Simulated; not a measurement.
# As (buckled honeycomb monolayer): band gap by G0W0 on PBEsol, part 2 of 2

Wanted: the fundamental gap of As (buckled honeycomb monolayer) with a many-body correction, and what it costs.

PBEsol, then G0W0 on it, plane waves, PAW. Known limits of the many-body steps: not at the basis limit; coarse mesh for a sheet; no spin-orbit coupling.

So far. Step 3 (The PBEsol band structure): The gap is indirect, with the least direct gap 0.61 eV higher.

## 4. G0W0 on the 6×6×1 mesh

G0W0 replaces the xc potential by the self-energy, built once from these orbitals. Only a window of levels is corrected, while the sums run over the empty bands that the input names. This step takes PAW set soft_1 files.

This step: G0W0 on PBEsol, plane waves, PAW; PAW set soft_1.

Contents of input.yaml:

```yaml
crystal:
  lattice:
    - [3.5443329079, 0.0, 0.0]
    - [-1.7721664539, 3.0694823377, 0.0]
    - [0.0, 0.0, 26.0]
  atoms:
    - { symbol: As, position: [0.3333333333, 0.6666666667, 0.4732851741] }
    - { symbol: As, position: [0.6666666667, 0.3333333333, 0.5267148259] }
  periodic: [true, true, false]
kpoints:
  mp_grid: { grid: [6, 6, 1] }
hamiltonian:
  xc: pbesol
  pseudopotentials: { kind: paw, paw: { folder: soft_1 }, xc_functional: pbe }
scf:
  occupations: { method: fixed }
  convergence: { dr2_threshold: 1.0e-10 }
gw:
  n_empty_bands: 548
  ecut_chi: 90.0
  qp_bands: [v2, c2]
  qp_kpoints: band_edges
  screening: { model: contour_deformation }
```

On the command line:

```
$ dft run input.yaml --threads 4 --pin off --max-ram 17510MiB --backend cpu --events-out ev --progress --plain --runs-dir out
```

Numbers of over 12 decimals in the logs are rounded to 6 here.

The log of the run:

```text
[...]
Crystal: 2 atoms, lattice volume = 282.861 Å³
Basis set: ecut = 420 eV, 5469 PW (Γ)
Bands: 19, of which v1, the nominal top of the filled ones, is band 15 counted from 1 (14 counted from 0)
Symmetry: 12 space group operations
[...]
k-points: 7 of 36
[...]
SCF iter   8: F=-9625.833385 eV  HF=-9625.833385 eV  |F-HF|=1.02e-10  |Δ(HF+E_count)|=  3.06e-10  Δρ=1.35e-7  dr2=3.24e-11  ethr=1.00e-12  ⟨swp⟩=13.6  Hψ=833  notcnv=0
SCF 1 converged in 8 iterations: F = -9625.833385 eV  dr2 = 3.24e-11
[...]
G₀W₀ screening: q 1/7
[... further progress lines ...]
SCF converged after 8 iterations
Free energy (F): -9625.833385 eV
[...]
Internal energy: -9625.833385 eV  (E = F + TS)
E sigma→0 (E₀):  -9625.833385 eV
Fermi energy:    -5.283630 eV
[...]
--- Band table (eV; the first three rows and the last of 7) ---
  k-point 0: bands = [... 11 lower, -12.6499, -6.0557, -5.2836, -5.2836, -3.2011, -1.7437, -1.7437, -0.4671]
  k-point 1: bands = [... 11 lower, -12.5986, -7.6505, -5.9981, -5.8832, -3.0511, -1.0814, -1.0813, 0.0240]
  k-point 2: bands = [... 11 lower, -13.2922, -9.1974, -6.9286, -6.1755, -3.8040, -1.5289, -0.6991, 1.0814]
  k-point 6: bands = [... 11 lower, -15.4070, -9.9706, -7.4492, -7.4492, -3.5033, -0.7321, -0.7321, 2.7656]
--- G₀W₀: contour deformation, 7 samples at zero and on the imaginary axis and 2 off it, 36 q-points, 548 empty bands' worth ---
  eigenvalues of the whole cell's RPA ε∞ on this k-mesh (on a slab, of 1 + 4πα/V) = 1.1440, 3.9338, 3.9338; static W/v taken at q = 0 is 0.481962
  gw.qp_kpoints: band_edges: 7 of 7 stored k-points solved, in 1 pass; an edge of the gap read off the rows below is read off those points alone
    ik  band        ε_KS         Σx   Σc(E_QP)       V_xc       Z   E_QP_lin       E_QP  E_QP is
     0    14     -5.2836   -16.4578     0.7410   -15.2179  0.7331    -5.7891    -5.7824  root
     0    15     -5.2836   -16.4578     0.7410   -15.2179  0.7331    -5.7891    -5.7824  root
     0    16     -3.2011    -9.8956    -3.6557   -14.1911  0.7472    -2.5489    -2.5615  root
     0    17     -1.7437    -9.7799    -4.0518   -14.3917  0.7037    -1.1742    -1.1838  root
     1    14     -5.9981   -16.2700     0.9775   -14.7710  0.7270    -6.5280    -6.5196  root
     1    15     -5.8832   -14.0999     1.2919   -12.1198  0.7165    -6.5891    -6.5714  root
     1    16     -3.0511    -9.2108    -3.5463   -13.2882  0.7350    -2.5111    -2.5202  root
     1    17     -1.0813    -9.0194    -4.0519   -13.6022  0.7110    -0.5477    -0.5504  root
     2    14     -6.9286   -16.3361     1.3980   -14.3805  0.7148    -7.4979    -7.4862  root
     2    15     -6.1755   -15.3566     1.2753   -13.4788  0.7125    -6.7914    -6.7780  root
     2    16     -3.8040    -8.3034    -3.1863   -11.9082  0.7438    -3.3807    -3.3855  root
     2    17     -1.5289    -7.2148    -3.9619   -11.6004  0.7160    -1.0998    -1.1052  root
     3    14     -7.2829   -16.3916     1.5610   -14.2587  0.7112    -7.8660    -7.8548  root
     3    15     -7.0578   -15.1102     1.6042   -12.9037  0.6951    -7.6786    -7.6601  root
     3    16     -3.4185    -8.5491    -3.5007   -12.5132  0.7409    -2.9487    -2.9551  root
     3    17     -2.2890    -7.4459    -3.4994   -11.3213  0.7274    -1.9073    -1.9130  root
     4    14     -7.7098   -15.7704     1.5568   -13.6718  0.6995    -8.2560    -8.2515  root
     4    15     -5.8202   -15.0328     1.2284   -13.1642  0.7173    -6.4744    -6.4603  root
     4    16     -2.5647    -8.3504    -3.4607   -12.2514  0.7303    -2.1181    -2.1244  root
     4    17     -1.7967    -9.0256    -3.9786   -13.5393  0.7090    -1.2532    -1.2616  root
     5    14     -8.2406   -15.7114     2.1002   -13.0278  0.6884    -8.8439    -8.8241  root
     5    15     -6.6311   -15.5783     1.4719   -13.5053  0.7057    -7.2488    -7.2322  root
     5    16     -2.7354    -7.8907    -3.4666   -11.7818  0.7300    -2.3046    -2.3110  root
     5    17     -1.8135    -8.1038    -3.8662   -12.4306  0.7142    -1.3477    -1.3529  root
     6    14     -7.4492   -15.8656     1.8686   -13.4090  0.6878    -8.0589    -8.0372  root
     6    15     -7.4492   -15.8656     1.8686   -13.4090  0.6878    -8.0589    -8.0372  root
     6    16     -3.5033    -7.5574    -3.2972   -11.2726  0.7376    -3.0803    -3.0853  root
     6    17     -0.7321    -7.6822    -4.1788   -12.3189  0.6983    -0.2826    -0.2743  root
```

Run time: 3.6 min. Hardware: 4 threads of Arm Neoverse V1, shared host; peak memory 3.1 GiB.

This step gave:

* bands summed: 563
* plane waves in the screening matrix: 551
* q-points in the mesh: 36
* G0W0 gap on the mesh: 2.397 eV
* k of the valence top: 0, 0, 0
* k of the conduction bottom: 0, 0.3333, 0
* starting gap on the mesh: 1.480 eV
* Z at the valence top: 0.7331
* Z at the conduction bottom: 0.7438
* least direct G0W0 gap on the computed points: 3.221 eV

The gap on the mesh goes from 1.48 eV to 2.40 eV, a correction of +0.92 eV. Between the two edge states, bare exchange in place of the xc potential would open the gap by 4.84 eV, and correlation takes back 3.93 eV.

Limits: finite bands, cutoff and mesh; coarse mesh for a sheet; no spin-orbit coupling. v1 is the top filled band, c1 the lowest empty one. The levels before and after the correction (eV, zero at the valence-band top of each column):

```
           conduction bottom  valence top
Kohn-Sham               1.48         0.00
     G0W0               2.40         0.00
```

```
                    level  occupation  energy (eV)
Kohn-Sham         Γ v2-v1           2        0.000
Kohn-Sham            Γ c1           0        2.082
Kohn-Sham            Γ c2           0        3.540
Kohn-Sham  (0 0.333 0) v2           2       -1.645
Kohn-Sham  (0 0.333 0) v1           2       -0.892
Kohn-Sham  (0 0.333 0) c1           0        1.480
Kohn-Sham  (0 0.333 0) c2           0        3.755
     G0W0         Γ v2-v1           2        0.000
     G0W0            Γ c1           0        3.221
     G0W0            Γ c2           0        4.599
     G0W0  (0 0.333 0) v2           2       -1.704
     G0W0  (0 0.333 0) v1           2       -0.996
     G0W0  (0 0.333 0) c1           0        2.397
     G0W0  (0 0.333 0) c2           0        4.677
```

How the two edges are built up, in eV (the quasiparticle level is the starting level plus Σx plus Σc less Vxc):

```
 run               edge  start      Σx     Σc     Vxc     Z     QP
G0W0        valence top  -5.28  -16.46   0.74  -15.22  0.73  -5.78
G0W0  conduction bottom  -3.80   -8.30  -3.19  -11.91  0.74  -3.39
```

## 5. What spin-orbit coupling does to the gap

The many-body steps leave out spin-orbit coupling, so its effect is taken from a two-component run, with twice the bands.

This step: DFT, PBEsol with spin-orbit coupling, plane waves, PAW; PAW set soft_1.

Contents of input.yaml:

```yaml
crystal:
  lattice:
    - [3.5443329079, 0.0, 0.0]
    - [-1.7721664539, 3.0694823377, 0.0]
    - [0.0, 0.0, 26.0]
  atoms:
    - { symbol: As, position: [0.3333333333, 0.6666666667, 0.4732851741] }
    - { symbol: As, position: [0.6666666667, 0.3333333333, 0.5267148259] }
  periodic: [true, true, false]
kpoints:
  mp_grid: { grid: [9, 9, 1] }
  band_path:
    path:
      - [0, 0, 0]
      - [0.5, 0, 0]
      - [0.3333333333333, 0.3333333333333, 0]
      - [0, 0, 0]
    npoints: 10
hamiltonian:
  xc: pbesol
  pseudopotentials: { kind: paw_fr, paw: { folder: soft_1 }, xc_functional: pbe }
scf:
  occupations: { method: fixed }
  n_extra_bands: 8
magnetization:
  noncollinear: true
  spin_orbit: true
output:
  eigenvalues: true
  forces: true
  stress: true
```

The log of the run:

```text
[...]
non-collinear run that drives no moment, with spin-orbit: no starting moment large enough to seed its density (crystal.atoms[].spin), no starting occupations that ask for one, no magnetisation constraint and no magnetic field, so the semilocal B_xc is pinned to zero
Crystal: 2 atoms, lattice volume = 282.861 Å³
Basis set: ecut = 420 eV, 5469 PW (Γ), exchange–correlation on 48×48×360 points (8 copies of the dense FFT grid, shifted against one another)
Bands: 38, of which v1, the nominal top of the filled ones, is band 30 counted from 1 (29 counted from 0)
Symmetry: 12 space group operations + 12 with time reversal
[...]
k-points: 12 of 81
Projection manifold: j_resolved (fully-relativistic pseudo-atomic orbitals)
[...]
SCF iter   6: F=-9626.099412 eV  HF=-9626.099412 eV  |F-HF|=5.95e-8  |Δ(HF+E_count)|=   1.30e-6  Δρ=3.61e-6  dr2=8.46e-8  dr2_m=0.00e0 (ungated)  ethr=3.33e-10  |M|=0.00e0 ∫|m|=0.00e0 μB  |m|>n=0.0e0 m-floor=0.0e0 τ_xc=0.0e0  ⟨swp⟩=25.5  Hψ=2222  notcnv=0
SCF 1 converged in 6 iterations: F = -9626.099412 eV  dr2 = 8.46e-8
[...]
SCF converged after 6 iterations
Magnetization: |M| = 0.0000 μB,  M = (+0.0000, +0.0000, +0.0000) μB
Absolute magnetization: 0.0000 μB (∫|m|)
  site 0: m = (+0.0000, +0.0000, +0.0000) μB, |m| = 0.0000 μB  (R = 1.02 Å)
  site 1: m = (+0.0000, +0.0000, +0.0000) μB, |m| = 0.0000 μB  (R = 1.02 Å)
Free energy (F): -9626.099412 eV
[...]
Internal energy: -9626.099412 eV  (E = F + TS)
E sigma→0 (E₀):  -9626.099412 eV
Fermi energy:    -5.172975 eV
[...]
--- Forces (eV/Å), atoms counted from 1 ---
  atom   1  As    -0.00000000     0.00000000    -0.00038437
  atom   2  As     0.00000000     0.00000000     0.00038437
  max |Σ_I F_I| component: 4.34e-19 eV/Å
--- 2D stress c σ (N/m, compression-positive) ---
        0.015510      -0.000000       0.000000
       -0.000000       0.015510       0.000000
        0.000000       0.000000       0.000000
  P = ½ c Tr σ = 0.0155 N/m
--- Band table (eV; the first three rows and the last of 12) ---
  k-point 0: bands = [... 26 lower, -5.4001, -5.4001, -5.1730, -5.1730, -3.2235, -3.2235, -1.8772 (-1.8772°), -1.8772 (-1.8772°), ... 4 higher]
  k-point 1: bands = [... 26 lower, -5.9964, -5.9964, -5.6419, -5.6419, -2.6660, -2.6660, -1.6479 (-1.6479°), -1.6479 (-1.6479°), ... 4 higher]
  k-point 2: bands = [... 26 lower, -6.3839, -6.3839, -5.8308, -5.8308, -3.5046, -3.5046, -0.9391 (-0.9391°), -0.9391 (-0.9391°), ... 4 higher]
  k-point 11: bands = [... 26 lower, -7.5008, -7.5008, -7.4288, -7.4288, -3.5179, -3.5179, -0.7835, -0.7835, ... 4 higher]
  ° read free of the cell's end (the report's vacuum.weakly_bound_levels)
```

Run time: 20 s. Hardware: 4 threads; peak memory 1.1 GiB; 78 s of CPU time.

Numbers from this step:

| Property | Result |
| --- | --- |
| filled bands | 30 |
| gap | 1.351 eV |
| valence top at | Γ |
| conduction bottom at | k = (0.300, 0.000, 0.000) |
| least direct gap | 1.949 eV |
| cell height | 26.00 Å |
| thickness between outer atoms | 1.389 Å |
| ionisation potential (top face) | 5.173 eV |
| electron affinity (top face) | 3.822 eV |

The gap stands −0.12 eV against PBEsol.

With spin-orbit coupling the PBEsol gap goes from 1.476 eV to 1.351 eV, a change of −0.125 eV, read at the same corners and edge points and on the mesh. Added to the G0W0 gap, 2.393 eV (2.397 eV on the mesh, less 0.004 eV for edges off it), it gives 2.268 eV.

## 6. Results

```yaml
pbesol_gap: 1.48 eV, indirect
g0w0_gap_on_the_mesh: 2.40 eV, from k = Γ to k = (0.000, 0.333, 0.000)
with_the_spin_orbit_change: 2.27 eV
gw_settings: 6×6×1 mesh, 548 empty bands, screening to 90 eV, PAW set soft_1 files
known_limits: not at the basis limit; coarse mesh for a sheet
```

G0W0 changes the gap by +0.92 eV, from 1.48 eV to 2.40 eV on the mesh: the valence edge shifts by −0.50 eV and the conduction edge by +0.42 eV on the run's own scale; in a sheet such absolute shifts are far from their band limit. Z is 0.73 and 0.74 at the edges, as usual for well-defined quasiparticles. The GW step took 3.6 min, about 104 times the 2.1 s of the PBEsol step. The run is at finite bands, cutoff and mesh; with a second rung (563 bands and 90 eV gave 2.40 eV, 1022 bands and 135 eV 2.45 eV), a line in one over the bands estimates the limit at 2.52 eV on this mesh. The mesh in the plane is coarse for a sheet; gap and any exciton binding can still move on denser ones.

[Paths, hosts, dates, memory and timing lines, banners, echoed tables and standing remarks are left out of the program output.]

[Logs are printed without paths, hosts, clocks, repeated set-up lines and the standing remarks that a program may print on its own settings, such as how far it seeks lower states.]

[Runs of the session that timed out or met a known fault of the program may be left out.]

[Cells called generated may have been cut or substituted from an entry of the Crystallography Open Database or the Materials Project.]

[Hosts, paths, dates, database ids (printed as entryN), source tags and the programs' standing remarks are cut or masked in the printed files.]
